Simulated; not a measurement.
# AgCl(001) slab, 2 layers: a soft mode frozen in, part 3 of 3

Which phase does AgCl(001) slab, 2 layers fall into along its unstable mode, and how much energy does it gain?

DFT LDA, scalar-relativistic, plane waves, PAW; PAW set soft_1.

So far. Step 5 (Energy along the mode, all amplitudes (two of the runs …): The lowest of the steps tried is at 0.32 Å, 3.77 meV/atom below the parent; the bottom of the well need not coincide with a step. Step 7 (The new phase in its own primitive cell): The largest force component left is 0.26 meV/Å, within the tolerances set.

### 8. Modes of the new phase, k-mesh 6×4×1

A relaxed structure may still be a saddle point, so its zone-centre modes are computed. The response to a homogeneous field gives the Born charges and the dielectric tensor.

File input.yaml:

```yaml
crystal:
  lattice:
    - [2.5060225213, 2.5060225213, 0.0]
    - [-4.9533885241, 4.9533885241, 0.0]
    - [0.0, 0.0, 31.138867113]
  atoms:
    - { symbol: Ag, position: [0.0, 0.0, 0.2293318281] }
    - { symbol: Ag, position: [0.0, 0.5, 0.2293318281] }
    - { symbol: Ag, position: [0.5153876508, 0.25, 0.2777134688] }
    - { symbol: Ag, position: [0.4846123492, 0.75, 0.2777134688] }
    - { symbol: Cl, position: [0.401941538, 0.25, 0.1940476729] }
    - { symbol: Cl, position: [0.598058462, 0.75, 0.1940476729] }
    - { symbol: Cl, position: [0.0, 0.5, 0.3121102366] }
    - { symbol: Cl, position: [0.0, 0.0, 0.3121102366] }
  periodic: [true, true, false]
kpoints:
  mp_grid: { grid: [6, 4, 1] }
hamiltonian:
  xc: lda
  pseudopotentials: { kind: paw, paw: { folder: soft_1 }, xc_functional: pbe }
scf:
  occupations: { method: fixed }
output:
  eigenvalues: true
phonons:
  method: dfpt
  dielectric: true
```

Launch:

```bash
> dft run input.yaml --threads 8 --pin off --max-ram 16384MiB --backend cpu --events-out ev --progress --plain --runs-dir out
```

Numbers of over 12 decimals in the logs are rounded to 6 here.

What it wrote:

```text
Warning: phonons.dielectric: true without phonons.rigid_motions: the static dielectric tensor ε⁰ will be withheld (ε∞, Z* and the rows of modes are given); for a crystal or a slab, whose only rigid motions are the translations, set phonons.rigid_motions: translations
[...]
Crystal: 8 atoms, lattice volume = 773.072 Å³
Basis set: ecut = 420 eV, 15065 PW (Γ), exchange–correlation on 48×96×432 points (8 copies of the dense FFT grid, shifted against one another)
Bands: 63, of which v1, the nominal top of the filled ones, is band 52 counted from 1 (51 counted from 0)
Symmetry: 4 space group operations
k-points: 14 of 24 (irreducible under 1 space group operation, time reversal used)
[...]
SCF iter   1: F=—  HF=-34012.547616 eV  |F-HF|=—  |Δ(HF+E_count)|=         —  Δρ=1.89e-2  dr2=4.81e0  ethr=3.10e-3  ⟨swp⟩=7.9  Hψ=4066  notcnv=0  defer=120
[...]
SCF iter  13: F=-34011.221233 eV  HF=-34011.221233 eV  |F-HF|=1.09e-10  |Δ(HF+E_count)|=  4.37e-11  Δρ=4.47e-8  dr2=1.15e-11  ethr=1.00e-12  ⟨swp⟩=39.1  Hψ=10845  notcnv=0
SCF 1 converged in 13 iterations: F = -34011.221233 eV  dr2 = 1.15e-11
[...]
NSCF: frozen V_eff on 12 k-points
[...]
DFPT response loops at Γ: preconditioner auto → none (the input reference at scf.mixing.eps_inf says where Resta's filter doesn't serve); β = 0.50; Broyden in place of MSR1
── the response to a field inside a basis, on 8×4×1 k-points: an SCF that follows is theirs, and a resumed run solves both again ──
Bands: 53, of which v1, the nominal top of the filled ones, is band 52 counted from 1 (51 counted from 0)
k-points: 8 of 32
[...]
Eigensolver: Dense (8 Hₖ)
SCF iter   1: F=—  HF=-34010.969413 eV  |F-HF|=—  |Δ(HF+E_count)|=         —  Δρ=5.04e-4  dr2=7.29e-4  ethr=1.00e-1
[...]
SCF iter   6: F=-34010.969165 eV  HF=-34010.969165 eV  |F-HF|=2.29e-8  |Δ(HF+E_count)|=   3.60e-8  Δρ=2.10e-6  dr2=4.52e-8  ethr=1.03e-10
SCF 1 converged in 6 iterations: F = -34010.969165 eV  dr2 = 4.52e-8
[...]
SCF converged after 13 iterations
Free energy (F): -34011.221233 eV
[...]
Internal energy: -34011.221233 eV  (E = F + TS)
E sigma→0 (E₀):  -34011.221233 eV
Fermi energy:    -6.895597 eV
[...]
--- Band table (eV; the first three rows and the last of 14) ---
  k-point 0: bands = [... 48 lower, -7.2134, -7.1587, -7.1130, -6.8956, -5.3632, -3.0253, -3.0126, -2.9170, ... 7 higher]
  k-point 1: bands = [... 48 lower, -7.2626, -7.2427, -7.2152, -6.9649, -5.0550, -3.7850, -2.4422, -1.8730, ... 7 higher]
  k-point 2: bands = [... 48 lower, -7.2758, -7.2758, -7.2544, -7.2544, -4.4590, -4.4590, -1.2598 (-1.2598°), -1.2598 (-1.2598°), ... 7 higher]
  k-point 13: bands = [... 48 lower, -7.2606, -7.2606, -7.2272, -7.2272, -2.7210, -2.7210, -2.4037, -2.4037, ... 7 higher]
  ° read free of the cell's end (the report's vacuum.weakly_bound_levels)
[...]
k mesh reduced under 1 symmetry operation, with k and −k counted as one. Each operation leaves every solved perturbation unchanged. A smaller set is not considered because the run solves the response to a homogeneous field
  ASR residual: 7.505e-5 → 0.000e0 eV/Å²; symmetrization residual: 1.187e-5 eV/Å²
  ASR residual per site (eV/Å²): 4.17e-5 4.17e-5 7.50e-5 7.50e-5 1.73e-5 1.73e-5 1.72e-5 1.72e-5
  Γ frequencies (cm⁻¹): -78.30 -15.87 0.00 0.00 0.00 18.09 32.73 40.20 58.27 61.55 62.17 70.02 74.47 102.26 103.21 105.65 118.58 176.87 200.25 200.32 205.07 214.09 222.68 230.39
  ε∞ (high-frequency dielectric tensor):
        1.896195    -0.004457     0.000000
       -0.004457     1.896195    -0.000000
        0.000000    -0.000000     1.159737
  α∞ (the layer's polarisability for a field applied outside it; Å, Gaussian; ε∞ is over the cell's 31.139 Å):
        2.220728    -0.011044     0.000000
       -0.011044     2.220728    -0.000000
        0.000000    -0.000000     0.395821
  ε⁰ (static dielectric tensor): not given — the deck does not say what the cell's rigid motions are, and on a molecule in a box or a wire the rigid rotations would enter the sum over the modes at Γ. For a crystal or a slab, whose only rigid motions are the translations, set phonons.rigid_motions: translations.
  Born effective charges Z* (e; rows j = field, columns β = displacement):
    site 0:
         1.16287   -0.02294    0.00000
        -0.06032    1.37520   -0.00000
         0.00000   -0.00000    0.22594
    site 1:
         1.37520   -0.06032    0.00000
        -0.02294    1.16287    0.00000
         0.00000    0.00000    0.22594
    site 2:
         1.42217    0.01438    0.08284
         0.01438    1.42217    0.08284
         0.00860    0.00860    0.21168
    site 3:
         1.42217    0.01438   -0.08284
         0.01438    1.42217   -0.08284
        -0.00860   -0.00860    0.21168
    site 4:
        -1.30006    0.02282   -0.07448
         0.02282   -1.30006   -0.07448
         0.00561    0.00561   -0.21724
    site 5:
        -1.30006    0.02282    0.07448
         0.02282   -1.30006    0.07448
        -0.00561   -0.00561   -0.21724
    site 6:
        -1.41123    0.03890   -0.00000
        -0.03005   -1.37105   -0.00000
        -0.00000    0.00000   -0.22039
    site 7:
        -1.37105   -0.03005   -0.00000
         0.03890   -1.41123    0.00000
        -0.00000   -0.00000   -0.22039
  Z* charge neutrality: 1.625e-2 e pre-enforcement
  solved inside a basis spanned on kpoints, on 8×4×1 k-points, its susceptibility summed on 10×6×1: ε∞ is read to err by 4.5e-3, Z* by 2.5e-2 e (field_mesh: kpoints solves on kpoints); Z* is corrected for what the basis lacks
  optical modes at Γ without the LO–TO term, one row a degenerate level:
      ω (cm⁻¹)  modes    IR ((D/Å)²/amu)
        -78.30      1             0.0354
        -15.87      1             0.0270
         18.09      1             0.1389
         32.73      1             0.7268
         40.20      1             0.0000
         58.27      1             1.3312
         61.55      1             0.0000
         62.17      1             0.1095
         70.02      1             0.0012
         74.47      1             0.0004
        102.26      1             4.8767
        103.21      1             0.0044
        105.65      1             3.5044
        118.58      1             0.2162
        176.87      1             1.3890
        200.25      1             0.1526
        200.32      1             0.0034
        205.07      1             0.0000
        214.09      1             0.0073
        222.68      1             0.0000
        230.39      1             0.2247
```

Run time: 5 min. Hardware: 8 threads of Arm Neoverse V1, shared host; peak memory 7.3 GiB.

This step gave:

* sum-rule residual before enforcement: 7.50e-5 eV/Å²
* miss of the charge sum rule: 0.01625 e
* estimated error of the dielectric tensor: 0.004527
* estimated error of the Born charges: 0.02524 e
* point group: mm2
* highest optical mode at the zone centre (no LO-TO term): 230.4 cm⁻¹
* lowest optical zone-centre mode: -78.3 cm⁻¹
* largest Born charge (third of the trace): 1.019 e

Without the LO-TO term. Patterns of degenerate modes are one choice out of their space. The modes at Γ (shares of kinetic energy by element, %) (negative means imaginary):

```csv
mode,frequency (cm⁻¹),symmetry,Ag %,Cl %
1,-78.3,B1,3,97
2,-15.9,B2,72,28
3,0.0,acoustic,75,25
4,0.0,acoustic,75,25
5,0.0,acoustic,75,25
6,18.1,B1,65,35
7,32.7,B2,81,19
8,40.2,A2,92,8
9,58.3,B1,70,30
10,61.5,A2,80,20
11,62.2,B2,56,44
12,70.0,A1,61,39
13,74.5,A1,99,1
14,102.3,B2,34,66
15,103.2,A1,39,61
16,105.7,B1,50,50
17,118.6,B2,50,50
18,176.9,B1,37,63
19,200.2,A1,23,77
20,200.3,B2,4,96
21,205.1,A2,26,74
22,214.1,A1,3,97
23,222.7,A2,2,98
24,230.4,B2,28,72
```

Displacements in mode 1 (-78.3 cm⁻¹), the largest set to 1:
```
Ag1 -0.04 -0.12  0.00
Ag2  0.12  0.04  0.00
Ag3 -0.01  0.01  0.00
Ag4 -0.01  0.01  0.00
Cl5  0.04 -0.04  0.00
Cl6  0.04 -0.04  0.00
Cl7 -1.00 -0.75  0.00
Cl8  0.75  1.00  0.00
```

Displacements in mode 6 (18.1 cm⁻¹), the largest set to 1:
```
Ag1  0.39  1.00  0.00
Ag2 -1.00 -0.39  0.00
Ag3  0.43 -0.43  0.00
Ag4  0.43 -0.43  0.00
Cl5 -0.92  0.92  0.00
Cl6 -0.92  0.92  0.00
Cl7  0.15 -0.91  0.00
Cl8  0.91 -0.15  0.00
```

High-frequency dielectric tensor, averaged over the cell of height 31.1 Å or as lengthened by the program, vacuum included. Tensor:

```csv
,x,y,z
x,1.896,-0.004,0
y,-0.004,1.896,0
z,0,0,1.16
```

Born charge (rows field, columns displacement) (e), principal values of the symmetric part by kind of site:

```csv
atom,atoms with these values,low,middle,high,mean
Ag1,2,0.23,1.16,1.38,0.92
Ag3,2,0.21,1.41,1.44,1.02
Cl5,2,-1.32,-1.28,-0.21,-0.94
Cl7,2,-1.41,-1.37,-0.22,-1.00
```

In full for Ag3:

```
1.42 0.01 0.08
0.01 1.42 0.08
0.01 0.01 0.21
```

Transverse modes; imaginary modes are left out. Lines of the infrared spectrum (strongest = 100):

```csv
position (cm⁻¹),lines merged,relative intensity
18,1,2.8
33,1,15
40,1,0.0
58,1,27
62,2,2.2
70,1,0.0
74,1,0.0
102,1,100
103,1,0.1
106,1,72
119,1,4.4
177,1,28
200,2,3.2
205,1,0.0
214,1,0.1
223,1,0.0
230,1,4.6
```

Before it was imposed, the acoustic sum rule was missed by 7.5e-5 eV/Å² and the charge sum rule by 0.016 e. Small misses are needed for a sound result but don't prove that mesh and cutoff are converged. The lowest optical mode is imaginary, 78.3i cm⁻¹, so the energy falls along it.

### 9. Summary of results

* unstable mode of the parent: q = (0, -0.5, 0), 73i cm⁻¹
* depth at the lowest point sampled: 3.77 meV/atom
* largest atomic shift at that point: 0.32 Å
* space group reached (within 0.01 Å): Pma2
* energy gained over the parent (first relaxation, on the mesh of the frozen mode): 4.89 meV/atom
* area per atom, phase reached: 3.10 Å²
* gap on the k-mesh, phase reached: 1.53 eV
* lowest optical zone-centre mode, phase reached: -78.3 cm⁻¹
* highest optical mode at the zone centre (no LO-TO term), phase reached: 230 cm⁻¹

What this shows: Along this mode the structure falls into Pma2, 4.89 meV/atom below the parent. At the parent's cell the well is 3.768 meV/atom deep on the steps tried, with its lowest point at a shift of 0.32 Å. Relaxing atoms and cell changes the gain by +1.12 meV/atom against the lowest step (energies at zero smearing). The new phase still has an imaginary mode at the zone centre of its cell, so it is a saddle point on the way to a lower structure. Of the 3 patterns followed to their end from this parent, this one ends 31.9 meV/atom above the lowest, P2_1/c. Each path keeps the symmetry of its pattern, so a lower phase may lie along a pattern not tried. In a sheet or slab the interpolated bending branch near Γ is rough, since the rotational sum rule isn't imposed. The interpolation holds no dipole term, so the longitudinal optical branches lack the steep rise from Γ that a polar sheet shows. Dielectric tensors refer to the cell with its vacuum. The PAW files were made for PBE and serve the other functionals too. The starting cell was built on a prototype and not taken from a measurement.

[Logs are printed without paths, hosts, clocks, repeated set-up lines and the standing remarks that a program may print on its own settings, such as how far it seeks lower states.]

[Hosts, paths, dates, database ids (printed as entryN), source tags and the programs' standing remarks are cut or masked in the printed files.]
